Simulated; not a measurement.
**SiO2 (P4_2/mnm): V_Si, q = −3**

Wanted: the geometry of V_Si at charge −3 in SiO2 (P4_2/mnm), and the states that it brings. We take a cell of 96 host atoms with 1 Si taken out.

Program: an electronic-structure code. Level of theory: plane-wave PAW DFT, r2SCAN and PBEsol; relaxation and single points of a defect supercell at fixed charge in a uniform background. Results are calculated unless marked as measured.

**1. The structure**

The cell holds 95 atoms: 31 Si and 64 O. Its edges and angles: a = 9.926 Å, b = 9.926 Å, c = 11.836 Å, α = 53.4°, β = 53.4°, γ = 73.2°. It derives from SiO2 (space group P4_2/mnm). Nearest the centre at fractional (0.500, 0.500, 0.500): O24 at 1.76 Å, O22 at 1.76 Å, O83 at 1.76 Å, O81 at 1.76 Å, O88 at 1.81 Å, O79 at 1.81 Å, Si74 at 2.67 Å, Si14 at 2.67 Å. The cell carries charge −3.

The host's dielectric constants go in as inputs: (3.41, 3.41, 3.58) for the electrons alone, (11.60, 11.60, 9.01) with the ions, computed on the host (DFPT, PBEsol, on the r2SCAN cell), and a cell off the functional's own equilibrium shifts the ionic part.

The cell's shortest repeat is 9.9 Å.

Spin is on, and the cell's moment is fixed at 1 μB.

**2. Relaxation, r2SCAN**

Random displacements of about 0.05 Å break the site symmetry at the start, so that the relaxation can reach a distorted minimum if there is one. Forces are taken at one point at (¼, ¼, ¼). The cell holds 3 electrons more than the neutral one, with a uniform background that keeps it neutral on the whole. The electron count is odd, so at least one spin is unpaired; this run locks the moment at 1 μB.

qm3_M1.relax/input.yaml

```yaml
crystal:
  lattice:
    - [0.0, 8.36959071, 5.3368095]
    - [8.36959071, 0.0, 5.3368095]
    - [8.36959071, 8.36959071, 0.0]
  atoms:
    - { symbol: Si, position: [0.0, 0.0, 0.0] }
    - { symbol: Si, position: [0.25, 0.25, 0.25] }
[... 1 atom line left out ...]
    - { symbol: Si, position: [0.375, 0.375, 0.375] }
[... 9 atom lines left out ...]
    - { symbol: Si, position: [0.25, 0.25, 0.75] }
[... 1 atom line left out ...]
    - { symbol: Si, position: [0.375, 0.375, 0.875] }
[... 1 atom line left out ...]
    - { symbol: O, position: [0.25, 0.25, 0.90305167] }
[... 1 atom line left out ...]
    - { symbol: O, position: [0.25, 0.25, 0.59694833] }
    - { symbol: O, position: [0.02805167, 0.22194833, 0.875] }
    - { symbol: O, position: [0.27805167, 0.47194833, 0.625] }
    - { symbol: O, position: [0.22194833, 0.02805167, 0.875] }
    - { symbol: O, position: [0.47194833, 0.27805167, 0.625] }
[... 3 atom lines left out ...]
    - { symbol: Si, position: [0.375, 0.875, 0.375] }
    - { symbol: O, position: [0.0, 0.5, 0.15305167] }
    - { symbol: O, position: [0.25, 0.75, 0.40305167] }
    - { symbol: O, position: [0.0, 0.5, 0.34694833] }
[... 3 atom lines left out ...]
    - { symbol: O, position: [0.22194833, 0.52805167, 0.375] }
    - { symbol: O, position: [0.47194833, 0.77805167, 0.125] }
[... 2 atom lines left out ...]
    - { symbol: Si, position: [0.125, 0.625, 0.625] }
[... 1 atom line left out ...]
    - { symbol: O, position: [0.0, 0.5, 0.65305167] }
[... 1 atom line left out ...]
    - { symbol: O, position: [0.0, 0.5, 0.84694833] }
    - { symbol: O, position: [0.25, 0.75, 0.59694833] }
[... 2 atom lines left out ...]
    - { symbol: O, position: [0.22194833, 0.52805167, 0.875] }
    - { symbol: O, position: [0.47194833, 0.77805167, 0.625] }
[... 3 atom lines left out ...]
    - { symbol: Si, position: [0.875, 0.375, 0.375] }
    - { symbol: O, position: [0.5, 0.0, 0.15305167] }
    - { symbol: O, position: [0.75, 0.25, 0.40305167] }
    - { symbol: O, position: [0.5, 0.0, 0.34694833] }
[... 1 atom line left out ...]
    - { symbol: O, position: [0.52805167, 0.22194833, 0.375] }
    - { symbol: O, position: [0.77805167, 0.47194833, 0.125] }
[... 4 atom lines left out ...]
    - { symbol: Si, position: [0.625, 0.125, 0.625] }
[... 1 atom line left out ...]
    - { symbol: O, position: [0.5, 0.0, 0.65305167] }
[... 1 atom line left out ...]
    - { symbol: O, position: [0.5, 0.0, 0.84694833] }
    - { symbol: O, position: [0.75, 0.25, 0.59694833] }
    - { symbol: O, position: [0.52805167, 0.22194833, 0.875] }
    - { symbol: O, position: [0.77805167, 0.47194833, 0.625] }
[... 3 atom lines left out ...]
    - { symbol: Si, position: [0.75, 0.75, 0.25] }
    - { symbol: Si, position: [0.625, 0.625, 0.125] }
[... 1 atom line left out ...]
    - { symbol: O, position: [0.5, 0.5, 0.15305167] }
    - { symbol: O, position: [0.75, 0.75, 0.40305167] }
    - { symbol: O, position: [0.5, 0.5, 0.34694833] }
    - { symbol: O, position: [0.75, 0.75, 0.09694833] }
    - { symbol: O, position: [0.52805167, 0.72194833, 0.375] }
    - { symbol: O, position: [0.77805167, 0.97194833, 0.125] }
    - { symbol: O, position: [0.72194833, 0.52805167, 0.375] }
[... 2 atom lines left out ...]
    - { symbol: Si, position: [0.625, 0.625, 0.625] }
[... 1 atom line left out ...]
    - { symbol: O, position: [0.5, 0.5, 0.65305167] }
[... 1 atom line left out ...]
    - { symbol: O, position: [0.5, 0.5, 0.84694833] }
[... 4 atom lines left out ...]
    - { symbol: O, position: [0.97194833, 0.77805167, 0.625] }
  host:
    repeats: [2, 2, 2]
    atoms:
      - { symbol: Si, position: [0.0, 0.0, 0.0] }
      - { symbol: Si, position: [0.5, 0.5, 0.5] }
      # ... 10 more atoms of the perfect host
total_charge: -3
basis:
  ecutwfc: 500
  xc_grid: 2
hamiltonian:
  xc: r2scan
  pseudopotentials: { kind: paw, paw: { folder: soft_1 } }
kpoints:
  mp_grid: { grid: [1, 1, 1], shift: [0.25, 0.25, 0.25] }
magnetization:
  spin_polarized: true
  initial_magnetization: 1
  spin_locking: { lock_magnetization: hard }
scf:
  occupations: { method: fixed }
  max_iter: 80
output:
  forces: true
  charged_corrections:
    epsilon: [3.41, 3.41, 3.58]
    static_epsilon: [11.6, 11.6, 9.01]
    defect_position: [0.5, 0.5, 0.5]
relax:
  f_tol: 0.02
  max_steps: 80
  random_displacement: { amplitude: 0.05, seed: 6318 }
checkpoint:
  write: "../qm3_M1.relax.run"
  compress: false
  write_wavefunctions: true
  write_every: 100000
```

Started as:

```console
$ dft run input.yaml --threads 4 --pin off --max-ram 15073MiB --backend cpu --events-out ev --progress --plain --runs-dir out
```

Numbers of over 12 decimals in the logs are rounded to 6 here.

Output:

```text
[... repeated set-up lines and file paths are left out, and long positions are rounded to six places ...]
Warning: This run holds its total moment fixed (magnetization.spin_locking.lock_magnetization: hard) and mixes its density by anderson or broyden (scf.mixing.algorithm, typed or taken by auto). [...]
Engine: dft, aarch64-unknown-linux-gnu
Pseudopotentials: kind: paw
Pseudopotential: Si, paw, valence charge 4, recommended cutoff 500 eV (meta_gga), soft_1/Si.paw
Pseudopotential: O, paw, valence charge 6, recommended cutoff 500 eV (meta_gga), soft_1/O.paw
Functional definition: r2SCAN
  parameter k0 = 0.174
  parameter k1 = 0.065
  parameter a1 = 4.9479
  exchange = r2scan_x(k0 = k0, k1 = k1, a1 = a1)
  correlation = r2scan_c
Crystal: 95 atoms, lattice volume = 747.688 Å³
Basis set: ecut = 500 eV, 18959 PW (Γ), exchange–correlation on 150×150×180 points (8 copies of the dense FFT grid, shifted against one another)
Bands: 351, of which v1, the nominal top of the filled ones, is band 256 counted from 1 (255 counted from 0)
Symmetry: 1 space group operations
k-points: 1
Non-local potential: Si, projectors of the file, l = 0: 2, l = 1: 2, l = 2: 1
Non-local potential: O, projectors of the file, l = 0: 2, l = 1: 2, l = 2: 1
PAW form: soft (Blöchl's): semilocal exchange-correlation on the pseudo side does not see the compensation charge
PAW frozen core: Si, regenerated for the run's functional (the file was generated under x = pbe(κ = 0.804, μ = 0.219515), c = pbe(β = 0.066725))
PAW frozen core: O, regenerated for the run's functional (the file was generated under x = pbe(κ = 0.804, μ = 0.219515), c = pbe(β = 0.066725))
PAW one-centre angular grid: Si, 302 points (default); XC on 160 Gauss nodes
PAW one-centre angular grid: O, 302 points (default); XC on 160 Gauss nodes
Initial density: superposition of atomic densities (chi_scale 0.1, normalization cell, long waves kept (reshape's long-wave potential 0.29 eV rms))
Starting moments: Σ|m| = 1 μB on 95 of 95 sites
Initial wavefunctions: pseudopotential atomic-orbital guess
Functional: x = r2scan, c = r2scan; τ floored in thin density (d = 2e-4 eV/Å³)
SCF iter   1: F=—  HF=-56271.158307 eV  |F-HF|=—  |Δ(HF+E_count)|=         —  Δρ=6.83e-2 (↑6.83e-2 ↓6.76e-2)  dr2=1.17e2  dr2_τ=4.19e0  dr2_m=2.66e-1  M=1.000 μB ∫|m|=1.027 μB  β_m=1.20  ethr=3.10e-3  ⟨swp⟩=6.0  Hψ=2644  notcnv=0  defer=183
preconditioner: auto → Resta (q_TF=auto, 2.561 Å⁻¹)  ε∞=3.2  [insulator: Δε(μ)=0.345 eV  Ē_g=20.744 eV  n_scr=200 (ndim 8)  ℏωp=30.7 eV  f_vac=0.000  ε∞_Penn≈3.2]
spin=Collinear: Resta preconditioning applied to the charge; magnetization (m = ρ↑ − ρ↓) channel mixes plain (no charge-response kernel on spin).
SCF iter   2: F=—  HF=-56258.747830 eV  |F-HF|=—  |Δ(HF+E_count)|=    1.24e1  Δρ=3.81e-2 (↑3.81e-2 ↓3.80e-2)  dr2=3.63e1  dr2_τ=3.75e-1  dr2_m=4.92e-3  M=1.000 μB ∫|m|=1.140 μB  β_m=1.20  ethr=3.10e-3  ⟨swp⟩=3.0  Hψ=1236  notcnv=0  defer=185  κ⁻¹=1.0e0(r=1)
SCF iter   3: F=—  HF=-56258.347013 eV  |F-HF|=—  |Δ(HF+E_count)|=   4.01e-1  Δρ=1.90e-2 (↑1.85e-2 ↓1.90e-2)  dr2=4.63e0  dr2_τ=9.75e-2  dr2_m=2.55e-2  M=1.000 μB ∫|m|=1.162 μB  β_m=1.20  ethr=3.10e-3  ⟨swp⟩=3.0  Hψ=1188  notcnv=0  defer=186  κ⁻¹=6.4e-2(r=2)
SCF iter   4: F=—  HF=-56259.097165 eV  |F-HF|=—  |Δ(HF+E_count)|=   7.50e-1  Δρ=1.21e-2 (↑1.21e-2 ↓1.19e-2)  dr2=1.49e0  dr2_τ=4.50e-2  dr2_m=1.18e-2  M=1.000 μB ∫|m|=1.171 μB  β_m=1.20  ethr=9.07e-4  ⟨swp⟩=2.0  Hψ=921  notcnv=0  defer=186  κ⁻¹=1.4e-2(r=3)
SCF iter   5: F=—  HF=-56259.450881 eV  |F-HF|=—  |Δ(HF+E_count)|=   3.54e-1  Δρ=5.67e-3 (↑4.11e-3 ↓5.67e-3)  dr2=3.96e-1  dr2_τ=7.88e-3  dr2_m=1.46e-2  M=1.000 μB ∫|m|=1.153 μB  β_m=1.20  ethr=2.92e-4  ⟨swp⟩=3.0  Hψ=923  notcnv=0  defer=187  κ⁻¹=1.6e-3(r=4)
SCF iter   6: F=—  HF=-56259.446439 eV  |F-HF|=—  |Δ(HF+E_count)|=   4.44e-3  Δρ=3.06e-3 (↑2.65e-3 ↓3.06e-3)  dr2=7.15e-2  dr2_τ=4.47e-3  dr2_m=1.44e-2  M=1.000 μB ∫|m|=1.145 μB  β_m=1.20  ethr=7.75e-5  ⟨swp⟩=3.0  Hψ=1034  notcnv=0  defer=187  κ⁻¹=1.2e-3(r=5)
SCF iter   7: F=—  HF=-56259.478532 eV  |F-HF|=—  |Δ(HF+E_count)|=   3.21e-2  Δρ=9.25e-4 (↑6.30e-4 ↓9.25e-4)  dr2=1.04e-2  dr2_τ=3.23e-4  dr2_m=8.28e-4  M=1.000 μB ∫|m|=1.144 μB  β_m=1.20  ethr=1.40e-5  ⟨swp⟩=3.0  Hψ=1030  notcnv=0  defer=187  κ⁻¹=1.1e-4(r=6)
SCF iter   8: F=—  HF=-56259.478846 eV  |F-HF|=—  |Δ(HF+E_count)|=   3.14e-4  Δρ=5.87e-4 (↑4.43e-4 ↓5.87e-4)  dr2=3.36e-3  dr2_τ=1.58e-4  dr2_m=4.48e-4  M=1.000 μB ∫|m|=1.144 μB  β_m=1.20  ethr=2.04e-6  ⟨swp⟩=2.0  Hψ=918  notcnv=0  defer=187  κ⁻¹=1.1e-4(r=7)
SCF iter   9: F=—  HF=-56259.479961 eV  |F-HF|=—  |Δ(HF+E_count)|=   1.12e-3  Δρ=4.52e-4 (↑3.26e-4 ↓4.52e-4)  dr2=2.58e-3  dr2_τ=7.36e-5  dr2_m=1.47e-4  M=1.000 μB ∫|m|=1.144 μB  β_m=1.20  ethr=6.58e-7  ⟨swp⟩=2.0  Hψ=916  notcnv=0  defer=186  κ⁻¹=8.1e-6(r=8)
SCF iter  10: F=—  HF=-56259.480085 eV  |F-HF|=—  |Δ(HF+E_count)|=   1.24e-4  Δρ=3.62e-4 (↑1.86e-4 ↓3.62e-4)  dr2=1.29e-3  dr2_τ=3.94e-5  dr2_m=1.96e-4  M=1.000 μB ∫|m|=1.144 μB  β_m=1.20  ethr=5.04e-7  ⟨swp⟩=2.5  Hψ=917  notcnv=0  defer=186  κ⁻¹=1.1e-5(r=8)
SCF iter  11: F=—  HF=-56259.480138 eV  |F-HF|=—  |Δ(HF+E_count)|=   5.28e-5  Δρ=1.06e-4 (↑9.36e-5 ↓1.06e-4)  dr2=1.75e-4  dr2_τ=4.29e-6  dr2_m=6.18e-6  M=1.000 μB ∫|m|=1.144 μB  β_m=1.20  ethr=2.52e-7  ⟨swp⟩=2.0  Hψ=913  notcnv=0  defer=187  κ⁻¹=7.4e-5(r=8)
SCF iter  12: F=—  HF=-56259.480184 eV  |F-HF|=—  |Δ(HF+E_count)|=   4.65e-5  Δρ=5.88e-5 (↑3.34e-5 ↓5.88e-5)  dr2=4.09e-5  dr2_τ=1.03e-6  dr2_m=4.75e-6  M=1.000 μB ∫|m|=1.144 μB  β_m=1.20  ethr=3.43e-8  ⟨swp⟩=2.0  Hψ=917  notcnv=0  defer=187  κ⁻¹=2.7e-5(r=8)
SCF iter  13: F=—  HF=-56259.480185 eV  |F-HF|=—  |Δ(HF+E_count)|=   8.39e-7  Δρ=3.02e-5 (↑2.35e-5 ↓3.02e-5)  dr2=1.35e-5  dr2_τ=2.69e-7  dr2_m=5.79e-7  M=1.000 μB ∫|m|=1.144 μB  β_m=1.20  ethr=8.00e-9  ⟨swp⟩=2.0  Hψ=915  notcnv=0  defer=187  κ⁻¹=2.5e-5(r=8)
SCF iter  14: F=—  HF=-56259.480185 eV  |F-HF|=—  |Δ(HF+E_count)|=   2.75e-8  Δρ=2.17e-5 (↑1.39e-5 ↓2.17e-5)  dr2=5.68e-6  dr2_τ=1.45e-7  dr2_m=4.84e-7  M=1.000 μB ∫|m|=1.144 μB  β_m=1.20  ethr=1.96e-9  ⟨swp⟩=4.0  Hψ=1822  notcnv=0  κ⁻¹=2.3e-5(r=8)
SCF iter  15: F=—  HF=-56259.480184 eV  |F-HF|=—  |Δ(HF+E_count)|=   8.72e-7  Δρ=1.15e-5 (↑9.48e-6 ↓1.15e-5)  dr2=1.31e-6  dr2_τ=5.78e-8  dr2_m=1.46e-7  M=1.000 μB ∫|m|=1.144 μB  β_m=1.20  ethr=1.11e-9  ⟨swp⟩=4.0  Hψ=1628  notcnv=0  κ⁻¹=1.0e-4(r=8)
SCF iter  16: F=-56259.480184 eV  HF=-56259.480184 eV  |F-HF|=3.62e-7  |Δ(HF+E_count)|=   6.84e-8  Δρ=7.85e-6 (↑4.81e-6 ↓7.85e-6)  dr2=7.12e-7  dr2_τ=1.91e-8  dr2_m=5.45e-8  M=1.000 μB ∫|m|=1.144 μB  ethr=2.57e-10  ⟨swp⟩=3.0  Hψ=1227  notcnv=0
[...]
SCF iter   6: F=—  HF=-56265.807645 eV  |F-HF|=—  |Δ(HF+E_count)|=   2.36e-7  Δρ=8.76e-6 (↑5.71e-6 ↓8.76e-6)  dr2=1.01e-6  dr2_τ=1.96e-8  dr2_m=7.61e-8  M=1.000 μB ∫|m|=1.165 μB  β_m=1.20  ethr=9.09e-10  ⟨swp⟩=2.0  Hψ=923  notcnv=0  defer=174  κ⁻¹=5.6e-4(r=5)
SCF iter   7: F=—  HF=-56265.807645 eV  |F-HF|=—  |Δ(HF+E_count)|=   3.68e-8  Δρ=4.52e-6 (↑3.65e-6 ↓4.52e-6)  dr2=2.57e-7  dr2_τ=6.73e-9  dr2_m=2.02e-8  M=1.000 μB ∫|m|=1.165 μB  β_m=1.20  ethr=1.98e-10  ⟨swp⟩=2.0  Hψ=922  notcnv=0  defer=174  κ⁻¹=3.2e-4(r=6)
SCF iter   8: F=—  HF=-56265.807645 eV  |F-HF|=—  |Δ(HF+E_count)|=   4.21e-8  Δρ=2.60e-6 (↑1.87e-6 ↓2.60e-6)  dr2=8.96e-8  dr2_τ=2.03e-9  dr2_m=5.47e-9  M=1.000 μB ∫|m|=1.165 μB  β_m=1.20  ethr=1.96e-11  ⟨swp⟩=4.0  Hψ=1707  notcnv=0  κ⁻¹=1.1e-4(r=7)
SCF iter   9: F=—  HF=-56265.807645 eV  |F-HF|=—  |Δ(HF+E_count)|=   7.09e-9  Δρ=1.46e-6 (↑1.10e-6 ↓1.46e-6)  dr2=3.00e-8  dr2_τ=7.73e-10  dr2_m=2.86e-9  M=1.000 μB ∫|m|=1.165 μB  β_m=1.20  ethr=1.75e-11  ⟨swp⟩=3.5  Hψ=1621  notcnv=0  κ⁻¹=7.0e-5(r=8)
SCF iter  10: F=—  HF=-56265.807645 eV  |F-HF|=—  |Δ(HF+E_count)|=   5.32e-9  Δρ=8.56e-7 (↑4.29e-7 ↓8.56e-7)  dr2=8.06e-9  dr2_τ=2.14e-10  dr2_m=8.90e-10  M=1.000 μB ∫|m|=1.165 μB  β_m=1.20  ethr=5.86e-12  ⟨swp⟩=3.0  Hψ=1460  notcnv=0  κ⁻¹=1.0e-4(r=8)
SCF iter  11: F=-56265.807645 eV  HF=-56265.807645 eV  |F-HF|=3.35e-10  |Δ(HF+E_count)|=  6.84e-10  Δρ=3.60e-7 (↑2.67e-7 ↓3.60e-7)  dr2=1.39e-9  dr2_τ=4.33e-11  dr2_m=1.09e-10  M=1.000 μB ∫|m|=1.165 μB  ethr=1.58e-12  ⟨swp⟩=3.0  Hψ=1312  notcnv=0
SCF 8 converged in 11 iterations: F = -56265.807645 eV  dr2 = 1.39e-9
relax step   8: F+E_penalty+E_count = -56265.80764544 eV  Δ(F+E_penalty+E_count) = -3.143e-4 eV  max|allowed force component| = 7.832e-3 eV/Å  Δτ_max = 0.0018 Å  (11 SCF iters, accepted)
NSCF: frozen V_eff on 1 k-points
the band table was solved once a step of the walk had ended and its energy, with any forces and stress, was formed, with the checks that follow a solve (3593 applications of the Hamiltonian). They found nothing against the state; [...]
iter 1 solved again at ethr=1.00e-12 eV; its pass at ethr=3.10e-3 eV (dr2=1.40e-9 eV) is discarded
SCF iter   1: F=—  HF=-56265.807645 eV  |F-HF|=—  |Δ(HF+E_count)|=         —  Δρ=3.62e-7 (↑2.67e-7 ↓3.62e-7)  dr2=1.39e-9  dr2_τ=4.39e-11  dr2_m=1.08e-10  M=1.000 μB ∫|m|=1.165 μB  β_m=1.20  ethr=1.00e-12  ⟨swp⟩=2.0  Hψ=2451  notcnv=0
SCF iter   2: F=-56265.807645 eV  HF=-56265.807645 eV  |F-HF|=3.35e-10  |Δ(HF+E_count)|=  2.62e-10  Δρ=2.31e-7 (↑2.15e-7 ↓2.31e-7)  dr2=6.51e-10  dr2_τ=1.91e-11  dr2_m=1.25e-11  M=1.000 μB ∫|m|=1.165 μB  ethr=1.00e-12  ⟨swp⟩=2.0  Hψ=1105  notcnv=0
SCF 9 converged in 2 iterations: F = -56265.807645 eV  dr2 = 6.51e-10
NSCF: frozen V_eff on 1 k-points
the band table was solved once a step of the walk had ended and its energy, with any forces and stress, was formed, with the checks that follow a solve (2316 applications of the Hamiltonian). They found nothing against the state; [...]
SCF converged after 2 iterations
Stability not checked: this state was not tested for a lower state beside it, because the mixer in use, unlike msr1, does not test its closes by its own steps (another_mixer; see scf.mixing.algorithm and scf.lower_state_search)
Magnetization: 1.0000 μB (256.0000 up, 255.0000 down)
Absolute magnetization: 1.1649 μB (∫|ρ↑−ρ↓|, with the PAW one-centre terms)
Spin contamination: 0.0012 ħ² per cell (⟨S²⟩ above its minimum at these occupations)
Per-site moments (μB) at R_I (Å): [(-0.000154942, 0.722394), (-0.000189852, 0.725033), (-0.000299803, 0.717793), [... 92 left out ...]
Free energy (F): -56265.807645 eV
Harris-Foulkes:  -56265.807645 eV  (|F-HF|=3.35e-10)
Internal energy: -56265.807645 eV  (E = F + TS)
E sigma→0 (E₀):  -56265.807645 eV
Fermi energy:    9.835347 (↑ 9.811888, ↓ 9.835347) eV
--- Per-component energies (eV) ---
  E_band       = 541.261206
  E_kinetic    = 12701.006268
  E_local      = -19697.767135  (includes V_loc(G=0)·N_el)
  E_nonlocal   = 3923.987619
  E_hartree    = 7244.272408
  E_xc         = -6328.285633
  E_vxc        = -8346.514086  (∫ρ·V_xc dr)
  E_paw        = -26685.542789  (= ΣΔE_a)
  E_vpaw       = -3026.119027  (= ΣTr[D̂ρ^β])
  E_aug_tail   = 0.020007  (compensation charges beyond the density's cutoff)
  E_vtau       = 498.102783  (kinetic-family band-sum trace: ∫τ·v_τ [+ j·A + Jᵃ·Aᵃ] dr)
  E_ewald      = -27419.084732
  E_core_change = -4.413658  (= ΣΔE_core)
  E_smearing   = -0.000000  (= −TS)
  E_closure    = 0.000000  (closes the sum)
  E_deformation_potential = -56.606983  (in the stress; not in F)
  Σ components = -56265.807645   (vs F -56265.807645, Δ=0.00e0)
--- Forces (eV/Å), atoms counted from 1 ---
  atom   1  Si     0.00238494     0.00105675     0.00038518
  atom   2  Si    -0.00089525    -0.00153786    -0.00191006
  [... 11 atoms left out ...]
  atom  14  Si     0.00004368     0.00116928    -0.00527369
  [... 7 atoms left out ...]
  atom  22  O      0.00302597     0.00195529     0.00090150
  [... 1 atom left out ...]
  atom  24  O      0.00254019    -0.00170657     0.00104816
  [... 5 atoms left out ...]
  atom  30  O     -0.00059648     0.00179588    -0.00124762
  [... 23 atoms left out ...]
  atom  54  O      0.00239732     0.00103719    -0.00140810
  [... 19 atoms left out ...]
  atom  74  Si    -0.00111186     0.00046519    -0.00116405
  [... 4 atoms left out ...]
  atom  79  O      0.00169028     0.00060763     0.00218716
  [... 1 atom left out ...]
  atom  81  O     -0.00140230    -0.00466648     0.00098029
  [... 1 atom left out ...]
  atom  83  O      0.00210803    -0.00479344     0.00296288
  [... 4 atoms left out ...]
  atom  88  O      0.00578268     0.00547921    -0.00152652
  [... 7 atoms left out ...]
  max |Σ_I F_I| component: 1.88e-3 eV/Å
--- Charged-cell corrections in eV (Makov–Payne, q = -3.000 e, ε = [11.600, 11.600, 9.010]) ---
  F (periodic)     = -56265.807645  (uncorrected; the corrections below are reported, never added to it)
  E_corr1          = +1.933928  (monopole, q²α_M/2ε̄L, of the cell on which ε is isotropic)
  F Makov-Payne    = -56263.873718  (F + E_corr1; no measured alignment; for a localised charge, not one spread in a band: unchecked)
  no potential alignment in this run, which stands beside a crystal: run the host's input off dft write-host-input, and read the two finished runs by dft place-levels (neither reads a slab, a wire or a sheet, whose cell leaves a vacuum)
--- Band table (eV) ---
  k-point 0 ↑: bands = ["-13.7380", "-13.0715", "-12.9437", "-12.8330", [... 343 left out ...] "23.6916", "23.7711", "23.7935", "23.8566"]
  k-point 0 ↓: bands = ["-13.7268", "-13.0610", "-12.9305", "-12.8212", [... 343 left out ...] "23.7003", "23.7764", "23.8000", "23.8637"]
--- Relaxed structure (8 steps of the walk, 7 accepted, 0 SCFs on fresh bases) ---
  F+E_penalty+E_count = -56265.80764544 eV   max|allowed force component| = 7.832e-3 eV/Å
  atoms:
    - { symbol: Si, position: [-0.000333, -0.000480, 0.000761] }
    - { symbol: Si, position: [0.249151, 0.249020, 0.251316] }
    [... 11 atoms left out ...]
    - { symbol: Si, position: [0.261879, 0.261751, 0.738386] }
    [... 7 atoms left out ...]
    - { symbol: O, position: [0.260164, 0.468055, 0.636626] }
    [... 1 atom left out ...]
    - { symbol: O, position: [0.468184, 0.260013, 0.636672] }
    [... 5 atoms left out ...]
    - { symbol: O, position: [0.248711, 0.750602, 0.403382] }
    [... 23 atoms left out ...]
    - { symbol: O, position: [0.750717, 0.248585, 0.403384] }
    [... 19 atoms left out ...]
    - { symbol: Si, position: [0.737476, 0.737333, 0.263127] }
    [... 4 atoms left out ...]
    - { symbol: O, position: [0.499532, 0.499373, 0.340049] }
    [... 1 atom left out ...]
    - { symbol: O, position: [0.531133, 0.739004, 0.364925] }
    [... 1 atom left out ...]
    - { symbol: O, position: [0.739156, 0.530976, 0.364905] }
    [... 4 atoms left out ...]
    - { symbol: O, position: [0.499796, 0.499658, 0.661477] }
    [... 7 atoms left out ...]
```

Elapsed: 7.2 min, on 4 threads of Arm Neoverse V2, shared host; peak memory 4.1 GiB.

[end of part 1 of 2]

[Logs are printed without paths, hosts, clocks, repeated set-up lines and the standing remarks that a program may print on its own settings, such as how far it seeks lower states.]

[Hosts, paths, dates, database ids (printed as entryN), source tags and the programs' standing remarks are cut or masked in the printed files.]

[A defect's name tells the site on which it was built; relaxed atoms can leave that site.]

[For some hosts the program warned that the k-mesh of the response run may be too coarse for force constants and the static dielectric constant; such warnings are not shown here.]
